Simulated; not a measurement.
# Stack of Cl-GaAs-Cl chair under H-GaAs-H chair, shifted by a third of the diagonal in a perpendicular field

What dipole does a perpendicular field induce in the stack of Cl-GaAs-Cl chair under H-GaAs-H chair, shifted by a third of the diagonal? A positive field points along +c.

Method: plane-wave DFT, PBE-D3(BJ), built-in PAW, in the first sound run; inputs show where later runs differ.

Most raw output is cut from this account.

## (1) Starting point

The cell holds 8 atoms: 2 Cl, 2 As, 2 Ga and 2 H. Cell: a = 3.977 Å, b = 3.977 Å, c = 54.587 Å, α = 90.0°, β = 90.0°, γ = 120.0°. Regions: layer 1: Cl-GaAs-Cl chair, 4 atoms (2 Cl, 1 As and 1 Ga); layer 2: H-GaAs-H chair, 4 atoms (2 H, 1 As and 1 Ga). Vacuum lies along c.

As a file:

```cif
data_structure
_symmetry_space_group_name_H-M 'P 1'
_symmetry_Int_Tables_number 1
_cell_length_a 3.9765
_cell_length_b 3.9765
_cell_length_c 54.5867
_cell_angle_alpha 90.000
_cell_angle_beta 90.000
_cell_angle_gamma 120.000
_cell_volume 747.51
loop_
_atom_site_label
_atom_site_type_symbol
_atom_site_fract_x
_atom_site_fract_y
_atom_site_fract_z
_atom_site_occupancy
Cl1 Cl 0.66667 0.33333 0.39204 1
As2 As 0.66667 0.33333 0.43252 1
Ga3 Ga 0.33333 0.66667 0.44724 1
Cl4 Cl 0.33333 0.66667 0.48828 1
H5 H 0.00000 0.00000 0.53774 1
As6 As 0.00000 0.00000 0.56522 1
Ga7 Ga 0.66667 0.33333 0.57993 1
H8 H 0.66667 0.33333 0.60796 1
```

## (2) Relaxing the slab

The starting cell is a guess, so the in-plane lattice and the atoms are relaxed first, with the slab cut off from its images along the normal.

Contents of input.yaml:

```yaml
crystal:
  lattice:
    - [3.9765, 0.0, 0.0]
    - [-1.98825, 3.4437500181, 0.0]
    - [0.0, 0.0, 54.586666664]
  atoms:
    - { symbol: Cl, position: [0.6666666667, 0.3333333333, 0.3920371275] }
    - { symbol: As, position: [0.6666666667, 0.3333333333, 0.4325232047] }
    - { symbol: Ga, position: [0.3333333333, 0.6666666667, 0.4472398632] }
    - { symbol: Cl, position: [0.3333333333, 0.6666666667, 0.4882755252] }
    - { symbol: H, position: [0.0, 0.0, 0.5377381534] }
    - { symbol: As, position: [0.0, 0.0, 0.5652173913] }
    - { symbol: Ga, position: [0.6666666667, 0.3333333333, 0.5799340498] }
    - { symbol: H, position: [0.6666666667, 0.3333333333, 0.6079628725] }
  periodic: [true, true, false]
kpoints:
  mp_grid: { grid: [12, 12, 1] }
hamiltonian:
  xc: pbe
  dispersion: d3bj
scf:
  occupations: { method: fermi_dirac, width: 0.05 }
  convergence: { dr2_threshold: 1.0e-09 }
relax:
  f_tol: 0.004
  max_steps: 90
  cell: {}
output:
  write_potential: true
  write_density: true
  volumetric_format: npy
```

Launch:

```sh
dft run input.yaml --threads 4 --pin off --max-ram 6144MiB --backend cpu --events-out ev --progress --plain --runs-dir out
```

It took 2.8 min on 4 threads of Arm Neoverse V2, shared host; peak memory 1.4 GiB.

The steps of the relaxation:

| step | energy less that of the first step (eV) | largest force component (eV/Å) | volume (Å³) |
| --- | --- | --- | --- |
| 1 | 0.0000 | 0.9429 | 747.51 |
| 2 | -0.1237 | 0.3422 | 770.99 |
| 3 | -0.1612 | 0.1588 | 788.47 |
| 4 | -0.1715 | 0.1299 | 792.55 |
| 5 | -0.1732 | 0.0895 | 790.16 |
| 6 | -0.1735 | 0.0063 | 789.90 |
| 7 | -0.1735 | 0.0008 | 789.68 |
| 8* | -0.1765 | 0.0012 | 789.68 |

Relaxation steps marked * repeat the geometry before them on a plane-wave basis chosen anew for their cell, so energy and pressure can jump there.

Forces are held to the 6 operations that the run works with; a distortion that breaks them can't arise in this run.

| cell as run | before | after | change |
| --- | --- | --- | --- |
| a (Å) | 3.977 | 4.087 | +2.8 % |
| b (Å) | 3.977 | 4.087 | +2.8 % |

The atoms that moved most (Å, along periodic axes as changes of fractional coordinates times the final cell, across vacuum about the mean position):

| atom | dx | dy | dz | length |
| --- | --- | --- | --- | --- |
| Cl1 | 0.000 | 0.000 | 0.549 | 0.549 |
| As2 | 0.000 | 0.000 | 0.526 | 0.526 |
| Ga7 | 0.000 | 0.000 | -0.488 | 0.488 |
| H5 | 0.000 | 0.000 | -0.484 | 0.484 |
| As6 | 0.000 | 0.000 | -0.469 | 0.469 |
| H8 | 0.000 | 0.000 | -0.457 | 0.457 |
| Ga3 | 0.000 | 0.000 | 0.448 | 0.448 |
| Cl4 | 0.000 | 0.000 | 0.374 | 0.374 |

Numbers from this step:

| Quantity | Value |
| --- | --- |
| energy at zero smearing | -19472.7561 eV |

The lattice constant a goes from 3.977 to 4.087 Å.

## (3) Single point, field 0

A sawtooth potential applies the field, turning back in the middle of the vacuum. With the dipole correction the typed value is the field outside the slab. The induced dipole is small, so the SCF threshold is tight.

The cell differs from the one that the last finished run ended in (c 54.587 → 28.781 Å).

Contents of input.yaml:

```yaml
crystal:
  lattice:
    - [4.0871281576, 0.0, 0.0]
    - [-2.0435640788, 3.539556813, 0.0]
    - [0.0, 0.0, 28.7809147502]
  atoms:
    - { symbol: Cl, position: [0.6666666667, 0.3333333333, 0.3127072255] }
    - { symbol: As, position: [0.6666666667, 0.3333333333, 0.3886987272] }
    - { symbol: Ga, position: [0.3333333333, 0.6666666667, 0.4138913783] }
    - { symbol: Cl, position: [0.3333333333, 0.6666666667, 0.4891590466] }
    - { symbol: H, position: [0.0, 0.0, 0.5531600952] }
    - { symbol: As, position: [0.0, 0.0, 0.6057997285] }
    - { symbol: Ga, position: [0.6666666667, 0.3333333333, 0.6330538951] }
    - { symbol: H, position: [0.6666666667, 0.3333333333, 0.6872927745] }
kpoints:
  mp_grid: { grid: [12, 12, 1] }
  band_path:
    path: [[0, 0, 0], [0.5, 0, 0], [0.33333333, 0.33333333, 0], [0, 0, 0]]
    npoints: 16
hamiltonian:
  xc: pbe
  dispersion: d3bj
scf:
  occupations: { method: fermi_dirac, width: 0.05 }
  convergence: { dr2_threshold: 1.0e-10 }
efield:
  axis: 3
  dipole_correction: true
  ramp_position: 0.97
  ramp_width: 0.06
  amplitude: 0
output:
  dos: { projected: true, e_range: [-6, 5] }
  bader: true
  write_potential: true
  write_density: true
  volumetric_format: npy
  elf: true
```

The job ended after 42 s (4 threads; peak memory 1.1 GiB).

Numbers from this step:

```
energy at zero smearing        : -19472.7570 eV
work function, upper face      : 6.015 eV
work function, lower face      : 4.420 eV
dipole along the normal        : -0.1275 e·Å
step between the vacuum levels : 1.595 eV
```

Running mean over a fixed 2.7 Å (it still follows the layers) of the planar mean; the ramp of the sawtooth is left out. Table of electron's electrostatic potential energy less the Fermi level by z:

| z (Å) | electron's electrostatic potential energy less the Fermi level (eV) |
| --- | --- |
| 4 | 4.42 |
| 5 | 4.42 |
| 6 | 4.41 |
| 7 | 4.08 |
| 8 | 1.65 |
| 9 | 0.155 |
| 10 | -1.95 |
| 11 | -3.48 |
| 12 | -3.47 |
| 13 | -2.33 |
| 14 | 0.460 |
| 15 | 1.36 |
| 16 | 2.13 |
| 17 | -0.705 |
| 18 | -1.60 |
| 19 | 0.361 |
| 20 | 4.09 |
| 21 | 5.53 |
| 22 | 5.99 |
| 23 | 6.01 |
| 24 | 6.01 |
| 25 | 6.01 |

The density of states has structure finer than the step of the table below, so its rows give means over 0.2 eV, whole bins alone (the curve runs from -6 to 1.99 eV). Peaks (eV: height): -5.94: 19.6, -5.61: 10.6, -4.95: 9.12, -4.21: 18.7, -3.77: 19.7, -3.49: 11.2, -3.41: 11.3.

Table of density of states by energy, zero at the Fermi level; means over each step:

| energy (eV) | density of states (states/eV a cell) |
| --- | --- |
| -5.8 | 4.86 |
| -5.6 | 4.95 |
| -5.4 | 1.90 |
| -5.2 | 3.16 |
| -5.0 | 5.09 |
| -4.8 | 4.87 |
| -4.6 | 3.60 |
| -4.4 | 2.13 |
| -4.2 | 6.43 |
| -4.0 | 1.96 |
| -3.8 | 7.54 |
| -3.6 | 6.48 |
| -3.4 | 9.17 |
| -3.2 | 4.58 |
| -3.0 | 1.74 |
| -2.8 | 3.12 |
| -2.6 | 3.32 |
| -2.4 | 4.05 |
| -2.2 | 3.11 |
| -2.0 | 3.02 |
| -1.8 | 4.22 |
| -1.6 | 4.70 |
| -1.4 | 2.44 |
| -1.2 | 2.05 |
| -1.0 | 1.23 |
| -0.8 | 0.933 |
| -0.6 | 1.37 |
| -0.4 | 0.527 |
| -0.2 | 0.458 |
| 0.0 | 0.418 |
| 0.2 | 0.205 |
| 0.4 | 0.440 |
| 0.6 | 2.01 |
| 0.8 | 3.59 |
| 1.0 | 3.44 |
| 1.2 | 4.80 |
| 1.4 | 0.907 |
| 1.6 | 0.775 |
| 1.8 | 0.711 |

Projected DOS per atom over height of the atomic layer and energy from the Fermi level. Layers: Cl As Ga Cl H As Ga H from below.

Values in states/eV, 22 rows by 8 columns, each cell a mean:
```
0.03 0.31 0.29 0.02 0.00 0.01 0.01 0.00
0.10 0.43 0.32 0.02 0.00 0.00 0.00 0.00
0.91 1.97 0.92 0.24 0.00 0.00 0.01 0.00
0.56 1.12 0.92 0.31 0.00 0.01 0.01 0.00
0.09 0.17 0.13 0.05 0.00 0.00 0.00 0.00
0.00 0.06 0.07 0.00 0.00 0.20 0.05 0.00
0.00 0.00 0.01 0.00 0.00 0.41 0.13 0.00
0.00 0.01 0.02 0.00 0.00 0.64 0.26 0.01
0.00 0.00 0.00 0.00 0.01 1.01 0.49 0.07
0.01 0.02 0.01 0.02 0.07 1.19 1.03 0.62
0.17 0.41 0.11 0.15 0.15 0.96 1.08 1.02
0.39 0.65 0.23 0.47 0.11 0.73 0.43 0.23
0.58 0.68 0.25 0.95 0.08 0.63 0.31 0.06
0.34 0.28 0.10 0.87 0.13 0.44 0.15 0.02
0.95 0.24 0.36 3.36 0.36 0.86 0.26 0.02
2.69 0.32 0.59 3.38 0.26 0.53 0.16 0.01
0.98 0.14 0.15 1.36 0.19 0.33 0.10 0.01
1.48 0.58 0.20 0.70 0.14 0.20 0.05 0.00
1.82 1.03 0.53 1.02 0.00 0.05 0.04 0.03
1.41 0.70 0.50 1.17 0.01 0.06 0.05 0.02
0.54 0.62 0.31 0.20 0.25 0.48 0.53 0.19
1.31 0.93 0.34 0.14 0.23 1.20 1.82 0.47
```
Columns: height of the atomic layer (Å) from 9 to 19.8 (not evenly spaced); rows upwards: energy from the Fermi level (eV) from -5.96 to 1.96.

The electronic bands at the labelled points (eV, zero at the Fermi level):

| point | band 33 | band 34 | band 35 | band 36 | band 37 | band 38 | band 39 | band 40 |
| --- | --- | --- | --- | --- | --- | --- | --- | --- |
| Γ | -1.62 | -1.62 | -0.57 | 0.03 | 0.03 | 0.44 | 1.74 | 3.07 |
| halfway | -2.71 | -2.08 | -1.64 | -0.69 | 0.74 | 0.95 | 3.00 | 3.66 |
| M | -3.41 | -2.37 | -1.83 | -1.21 | 0.50 | 1.22 | 2.69 | 3.17 |
| halfway | -3.44 | -2.75 | -2.20 | -1.62 | 1.20 | 1.99 | 3.29 | 4.05 |
| K | -3.63 | -2.91 | -2.73 | -1.68 | 1.29 | 3.06 | 4.24 | 4.45 |
| halfway | -2.88 | -2.39 | -1.71 | -1.18 | 0.87 | 1.89 | 3.06 | 4.06 |
| Γ | -1.62 | -1.62 | -0.57 | 0.03 | 0.03 | 0.44 | 1.74 | 3.07 |

ELF in the ca plane at fractional y = 0.333, with atoms of Cl and As and Ga and H within 0.2 Å of it. It is the smooth field of the valence electrons, not physical close to the nuclei.

Values in units of 1e-1, 6 rows by 16 columns, each cell a mean:
```
 2.0  7.9  7.5  4.1  7.0  3.4  1.3  2.3  0.2  1.4  4.3  2.6  6.4  9.4  5.8  0.4
 2.7  7.6  6.4  4.9  3.6  3.5  0.1  0.1  0.0  1.2  2.3  1.2  8.0 10.0  9.4  2.1
 2.6  8.0  7.3  4.9  4.6  3.6  0.2  0.3  0.1  1.2  2.6  1.4  7.9 10.0  9.0  1.7
 1.6  7.2  6.5  3.4  7.0  3.1  2.2  3.7  0.3  1.7  5.2  3.1  4.9  7.6  3.7  0.2
 0.1  1.0  0.9  1.0  3.5  2.1  4.9  6.9  0.7  2.7  6.2  4.2  0.4  0.2  0.0  0.0
 0.4  2.6  2.2  1.5  4.6  2.2  4.5  6.5  0.6  2.5  6.2  4.1  1.0  1.3  0.2  0.0
```
Columns run along c (16.0 Å, from fractional 0.24 to 0.80 of the cell), rows up along a (4.1 Å). Atoms in or near the plane, at fractional coordinates: Cl at (0.31, 0.67), As at (0.39, 0.67), Ga at (0.63, 0.67), H at (0.69, 0.67).

Valence density in the ca plane at fractional y = 0.333, with atoms of Cl and As and Ga and H within 0.2 Å of it. It is the smooth field of the valence electrons, not physical close to the nuclei.

Ten steps, logarithmic in the rise over the least value, from '0' (0 e/Å³) to '9' (34 e/Å³), each cell a mean:
```
00001111001111000000000000000111000000000000
00012332112432100000000000001123211100000000
00023333225874100000000000001378422210000000
00123123236985100000000000001499623320000000
00023333224763100000000000001367422210000000
00012332112332100000000000001122111000000000
00001110001111000000000000000111000000000000
00000000000011000000000000001110000000000000
00000000000000000001100000001110000000000000
00000000000000000001100000001110000000000000
00000000000011000000000000001110000000000000
```
Columns run along c (16.0 Å, from fractional 0.24 to 0.80 of the cell), rows up along a (4.1 Å). Atoms in or near the plane, at fractional coordinates: Cl at (0.31, 0.67), As at (0.39, 0.67), Ga at (0.63, 0.67), H at (0.69, 0.67).

Electrostatic potential energy in the ca plane at fractional y = 0.333, with atoms of Cl and As and Ga and H within 0.2 Å of it. With pseudopotentials it is smooth inside the atoms' cores, unlike the true potential.

Ten even steps from '0' (-28 eV) to '9' (5 eV), each cell a mean:
```
99998888886567889999999999998776789999999999
99974125752334688999999999997422478999999999
99850001534983578999999999986211155369999999
99830000426994478999999999985111143049999999
99850001533863588999999999986211156579999999
99985336763334789999999999998533478999999999
99998888887667889999999999998877889999999999
99999999988877788999999999988888999999999999
99999999998877788998999999988889999999999999
99999999998877788999999999988888999999999999
99999999988877788999999999988888999999999999
```
Columns run along c (16.0 Å, from fractional 0.24 to 0.80 of the cell; values clipped at the 3rd and 97th percentile), rows up along a (4.1 Å). Atoms in or near the plane, at fractional coordinates: Cl at (0.31, 0.67), As at (0.39, 0.67), Ga at (0.63, 0.67), H at (0.69, 0.67).

The work function of the upper face is 6.01 eV.

## (4) Single point, field 0.05 V/Å

input.yaml, as its differences from that of step 3:

```diff
@@ -30,6 +30,4 @@
   ramp_width: 0.06
-  amplitude: 0
+  amplitude: 0.05
 output:
-  dos: { projected: true, e_range: [-6, 5] }
-  bader: true
   write_potential: true
@@ -37,2 +35 @@
   volumetric_format: npy
-  elf: true
```

It took 23 s on 4 threads; peak memory 0.98 GiB.

The dipole is -0.0849 e·Å, 0.0426 e·Å from its value without field.

## (5) Atoms held, field -0.05 V/Å

input.yaml, as its differences from that of step 4:

```diff
@@ -30,3 +30,3 @@
   ramp_width: 0.06
-  amplitude: 0.05
+  amplitude: -0.05
 output:
```

Run time: 23 s. Hardware: 4 threads; peak memory 0.98 GiB; 89 s of CPU time.

The dipole is -0.170 e·Å, -0.0425 e·Å from its value without field.

## (6) Single point, field 0.1 V/Å

input.yaml, as its differences from that of step 5:

```diff
@@ -30,3 +30,3 @@
   ramp_width: 0.06
-  amplitude: -0.05
+  amplitude: 0.1
 output:
```

Wall time 23 s (4 threads); peak memory 0.98 GiB; 88 s of CPU time.

The dipole is -0.0422 e·Å, 0.0853 e·Å from its value without field.

## (7) Single point, field 0.2 V/Å

input.yaml, as its differences from that of step 6:

```diff
@@ -30,3 +30,3 @@
   ramp_width: 0.06
-  amplitude: 0.1
+  amplitude: 0.2
 output:
```

The job ended after 24 s (4 threads; peak memory 0.97 GiB; 93 s of CPU time).

The dipole is 0.0433 e·Å, 0.171 e·Å from its value without field.

## (8) Atoms held, field 0.3 V/Å

input.yaml, as its differences from that of step 7:

```diff
@@ -30,4 +30,6 @@
   ramp_width: 0.06
-  amplitude: 0.2
+  amplitude: 0.3
 output:
+  dos: { projected: true, e_range: [-6, 5] }
+  bader: true
   write_potential: true
@@ -35 +37,2 @@
   volumetric_format: npy
+  elf: true
```

The job ended after 45 s (4 threads; peak memory 1.1 GiB; 2.9 min of CPU time).

The dipole is 0.129 e·Å, 0.256 e·Å from its value without field.

## (9) Response, atoms held

This step: plane-wave DFT, PBE-D3(BJ), built-in PAW; response to a field along the normal, atoms held.

The dipoles give the slope, and the difference of two potentials shows where the field is screened.

Numbers from this step:

| Item | Value |
| --- | --- |
| equivalent conductor thickness p/(ε₀AE) | 10.66 Å |
| distance between the outer atoms | 10.78 Å |

The dipole of the cell by applied field:

| applied field (V/Å) | dipole of the cell (e·Å) |
| --- | --- |
| -0.050 | -0.170 |
| 0.000 | -0.128 |
| 0.050 | -0.0849 |
| 0.100 | -0.0422 |
| 0.200 | 0.0433 |
| 0.300 | 0.129 |

Local field over the applied field, running mean. From the potentials at -0.05 and 0.05 V/Å; running mean over 2.5 Å. Local field over applied field against z:

| z (Å) | local field over applied field |
| --- | --- |
| 4.5 | 1.000 |
| 5.0 | 0.999 |
| 5.5 | 0.998 |
| 6.0 | 0.991 |
| 6.5 | 0.968 |
| 7.0 | 0.904 |
| 7.5 | 0.775 |
| 8.0 | 0.618 |
| 8.5 | 0.466 |
| 9.0 | 0.335 |
| 9.5 | 0.249 |
| 10.0 | 0.198 |
| 10.5 | 0.150 |
| 11.0 | 0.105 |
| 11.5 | 0.0677 |
| 12.0 | 0.0267 |
| 12.5 | 0.0129 |
| 13.0 | 0.0290 |
| 13.5 | 0.0474 |
| 14.0 | 0.0667 |
| 14.5 | 0.0880 |
| 15.0 | 0.0994 |
| 15.5 | 0.0976 |
| 16.0 | 0.0812 |
| 16.5 | 0.0524 |
| 17.0 | 0.0416 |
| 17.5 | 0.0772 |
| 18.0 | 0.138 |
| 18.5 | 0.210 |
| 19.0 | 0.320 |
| 19.5 | 0.457 |
| 20.0 | 0.587 |
| 20.5 | 0.714 |
| 21.0 | 0.841 |
| 21.5 | 0.931 |
| 22.0 | 0.975 |
| 22.5 | 0.992 |
| 23.0 | 0.997 |
| 23.5 | 0.999 |
| 24.0 | 1.000 |
| 24.5 | 1.000 |

The induced electron density oscillates, so the rows of the table below give means over windows of 1 Å about each position, cut where the curve ends. Its maxima inside the range that stand out by 2 % of the span (Å: e/Å³ per V/Å): 8.3: 0.00401, 9.5: 2.4e-4, 10.9: 0.00259, 13.0: 2.7e-4, 16.0: 8.7e-4, 19.1: 3.5e-4. Its minima: 9.1: -5.1e-4, 10.1: -6.8e-4, 11.9: -9.5e-4, 14.7: -8.5e-4, 18.3: -0.00232, 20.0: -0.00308.

Electrons, planar mean, per unit field. Induced electron density against z; means over each step:

| z (Å) | induced electron density (e/Å³ per V/Å) |
| --- | --- |
| 5 | 2.7e-6 |
| 6 | 4.3e-5 |
| 7 | 5.4e-4 |
| 8 | 0.00304 |
| 9 | 7.3e-4 |
| 10 | -2.7e-4 |
| 11 | 0.00171 |
| 12 | -5.4e-4 |
| 13 | 9.5e-5 |
| 14 | -2.4e-4 |
| 15 | -4.3e-4 |
| 16 | 6.7e-4 |
| 17 | 2.3e-4 |
| 18 | -0.00157 |
| 19 | -3.9e-4 |
| 20 | -0.00244 |
| 21 | -0.00103 |
| 22 | -1.4e-4 |
| 23 | -1.3e-5 |
| 24 | -1.0e-6 |

By hand: between -0.05 and 0.05 V/Å the dipole changes by 0.08511 e·Å, a slope of 0.8511 e·Å²/V. A perfect conductor of thickness t has p = ε₀AEt, so t = 180.95 × 0.8511 / 14.467 = 10.65 Å (e/ε₀ = 180.95 V·Å, A in Å²).

The induced dipole is that of a conductor 10.66 Å thick.

(Part 1 of 2 ends here.)

[Logs are printed without paths, hosts, clocks, repeated set-up lines and the standing remarks that a program may print on its own settings, such as how far it seeks lower states.]

[Hosts, paths, dates, database ids (printed as entryN), source tags and the programs' standing remarks are cut or masked in the printed files.]

[Maps of the electrostatic potential energy from the program leave out the sawtooth potential of an applied field or a dipole correction, so their vacuum need not be flat; planar profiles and work functions include it.]

[The density of states shown here was stored with 400 of the rows of the run's finer table, so its peaks can read low, often by over a quarter, or be missed, and its means over a window can be off by a tenth or more.]
